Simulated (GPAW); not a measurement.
## LiBr (honeycomb monolayer): G0W0 on several meshes in GPAW

Wanted: mesh dependence and cost of G0W0 for LiBr (honeycomb monolayer).

Program: GPAW 26.7.0. Level of theory: LDA and many-body steps on it, plane waves. Results are calculated unless marked as measured.

This is a report of a sequence of runs, with most program output left out.

### 1. The starting structure

The cell holds 2 atoms: 1 Li and 1 Br. Cell: a = 4.156 Å, b = 4.156 Å, c = 11.400 Å, α = 90.0°, β = 90.0°, γ = 120.0°. Vacuum lies along c.

As a file:

```xyz
2
Lattice="4.1555 0.0000 0.0000 -2.0778 3.5988 0.0000 0.0000 0.0000 11.4000" Properties=species:S:1:pos:R:3
Li    0.0000    2.3992    5.6829
Br    2.0778    1.1996    5.7172
```

The structure was relaxed with LDA. The runs that relaxed it are not among those shown.

### 2. Empty states on the mesh, 9×9×1 mesh, 397 bands

This step: GPAW 26.7.0; DFT, LDA, plane waves, PAW.

The sums over transitions need many empty states on a uniform mesh; this step solves for them.

The input, run.py:

```python
import json
import numpy as np
from gpaw.mpi import world
from gpaw import GPAW

calc = GPAW('gs.gpw').fixed_density(kpts={'size': (9, 9, 1), 'gamma': True},
    nbands=463,
    convergence={'bands': 397},
    txt='nscf.txt')
calc.write('full.gpw', mode='all')
res = {}
kpts = calc.get_ibz_k_points()
res['kpts'] = kpts
res['eigenvalues'] = [calc.get_eigenvalues(kpt=k) for k in range(len(kpts))]
res['n_electrons'] = calc.get_number_of_electrons()

if world.rank == 0:
    with open('result.json', 'w') as f:
        json.dump(res, f, default=lambda x: x.tolist())
```

The run is started by

```sh
$ mpirun -n 4 gpaw python run.py
```

Elapsed: 8 min, on 4 MPI ranks of Arm Neoverse V1, shared host; peak memory 1.9 GiB; 32 min of CPU time.

Numbers from this step:

```yaml
gap: 5.247 eV
k_of_the_valence_top: 0.3333, 0.3333, 0
k_of_the_conduction_bottom: 0, 0, 0
least_direct_gap: 5.397 eV
k_points_computed: 12
lowest_point_of_the_top_converged_band_above_the_valence_top: 102.9781 eV
```

On this mesh the gap is 5.247 eV.

### 3. 9×9×1

G0W0 replaces the xc potential by the self-energy, built once from these orbitals. Only a window of levels is corrected, while the sums run over the empty bands that the input names.

This step: G0W0 on LDA, plane waves, PAW.

The input, run.py:

```python
import json
import numpy as np
from gpaw.mpi import world
from gpaw.response.g0w0 import G0W0

gw = G0W0('full.gpw',
    filename='gw',
    kpts=[0, 6],
    bands=(2, 6),
    ecut=60,
    nbands=179,
    truncation='2D',
    integrate_gamma='sphere',
    q0_correction=True,
    frequencies={'type': 'nonlinear', 'domega0': 0.15, 'omega2': 15.0},
    eta=0.1,
    nblocksmax=True)
gw.calculate()
res = {mode: {k: v for k, v in r.items() if k != 'sigma_eskwn'}
       for mode, r in gw.all_results.items()}

if world.rank == 0:
    with open('result.json', 'w') as f:
        json.dump(res, f, default=lambda x: x.tolist())
```

The run is started by

```sh
$ mpirun -n 4 gpaw python run.py
```

Elapsed: 3.3 min, on 4 MPI ranks; peak memory 2 GiB.

Numbers from this step:

* G0W0 gap on the points computed: 8.889 eV
* least direct G0W0 gap on the computed points: 8.889 eV
* Z at the valence top: 0.8435
* Z at the conduction bottom: 0.9023
* starting gap on the mesh: 5.247 eV
* k of the valence top: 0, 0, 0
* k of the conduction bottom: 0, 0, 0

The gap on the mesh goes from 5.25 eV to 8.89 eV, a correction of +3.64 eV.

### 4. Empty states on the mesh, 6×6×1 mesh, 189 bands

This step: DFT, LDA, plane waves, PAW.

The input, run.py:

```python
import json
import numpy as np
from gpaw.mpi import world
from gpaw import GPAW

calc = GPAW('gs.gpw').fixed_density(kpts={'size': (6, 6, 1), 'gamma': True},
    nbands=220,
    convergence={'bands': 189},
    txt='nscf.txt')
calc.write('full.gpw', mode='all')
res = {}
kpts = calc.get_ibz_k_points()
res['kpts'] = kpts
res['eigenvalues'] = [calc.get_eigenvalues(kpt=k) for k in range(len(kpts))]
res['n_electrons'] = calc.get_number_of_electrons()

if world.rank == 0:
    with open('result.json', 'w') as f:
        json.dump(res, f, default=lambda x: x.tolist())
```

The run is started by

```sh
$ mpirun -n 4 gpaw python run.py
```

The job ended after 90 s (4 MPI ranks; peak memory 1.2 GiB).

Numbers from this step:

```yaml
gap: 5.247 eV
k_of_the_valence_top: 0.3333, 0.3333, 0
k_of_the_conduction_bottom: 0, 0, 0
least_direct_gap: 5.397 eV
k_points_computed: 7
lowest_point_of_the_top_converged_band_above_the_valence_top: 62.0501 eV
```

On this mesh the gap is 5.247 eV.

### 5. 6×6×1

This step: G0W0 on LDA, plane waves, PAW.

The input, run.py:

```python
import json
import numpy as np
from gpaw.mpi import world
from gpaw.response.g0w0 import G0W0

gw = G0W0('full.gpw',
    filename='gw',
    kpts=[0, 4],
    bands=(2, 6),
    ecut=60,
    nbands=179,
    truncation='2D',
    integrate_gamma='sphere',
    q0_correction=True,
    frequencies={'type': 'nonlinear', 'domega0': 0.15, 'omega2': 15.0},
    eta=0.1,
    nblocksmax=True)
gw.calculate()
res = {mode: {k: v for k, v in r.items() if k != 'sigma_eskwn'}
       for mode, r in gw.all_results.items()}

if world.rank == 0:
    with open('result.json', 'w') as f:
        json.dump(res, f, default=lambda x: x.tolist())
```

The run is started by

```sh
$ mpirun -n 4 gpaw python run.py
```

It took 65 s on 4 MPI ranks; peak memory 1.6 GiB.

This step gave:

```yaml
g0w0_gap_on_the_points_computed: 8.895 eV
least_direct_g0w0_gap_on_the_computed_points: 8.895 eV
z_at_the_valence_top: 0.8485
z_at_the_conduction_bottom: 0.9000
starting_gap_on_the_mesh: 5.247 eV
k_of_the_valence_top: 0, 0, 0
k_of_the_conduction_bottom: 0, 0, 0
```

Against G0W0 in GPAW (9×9×1 mesh, 179 bands, screening to 60 eV, full frequency, Hilbert transform), the gap moves by +0.006 eV.

### 6. The runs together

Times are wall times on 4 MPI ranks of Arm Neoverse V1, shared host, good to a factor of about two.

| run | mesh | bands | screening cutoff (eV) | DFT gap (eV) | gap on the mesh (eV) | direct (eV) | time |
| --- | --- | --- | --- | --- | --- | --- | --- |
| 9×9×1 | 9×9×1 | 179 | 60 | 5.247 | 8.889 | 8.889 | 3.3 min |
| 6×6×1 | 6×6×1 | 179 | 60 | 5.247 | 8.895 | 8.895 | 65 s |

### 7. Outcome

| Quantity | Value |
| --- | --- |
| 9×9×1 | 8.889 eV |
| 6×6×1 | 8.895 eV |
| known limits | not at the basis limit; no spin-orbit coupling |

What this shows: 6×6×1: +0.006 eV against 9×9×1. Bands and cutoff are finite, so the gap is not at the basis limit. The miss can reach some tenths of an eV and take either sign; the mesh is an error of its own. These stock PAW sets were not made for GW; the filled d or f shell of Br lies in the frozen core, which bears on start and correction. In the G0W0 runs levels were corrected at 2 k points alone, so a gap called «on the mesh» is the least over those, and an edge elsewhere would be missed. The many-body steps are scalar-relativistic: spin-orbit coupling is not in them.

[Paths, hosts, dates, memory and timing lines, banners, echoed tables and standing remarks are left out of the program output.]

[Logs are printed without paths, hosts, clocks, repeated set-up lines and the standing remarks that a program may print on its own settings, such as how far it seeks lower states.]

[Runs of the session that timed out or met a known fault of the program may be left out.]

[Hosts, paths, dates, database ids (printed as entryN), source tags and the programs' standing remarks are cut or masked in the printed files.]
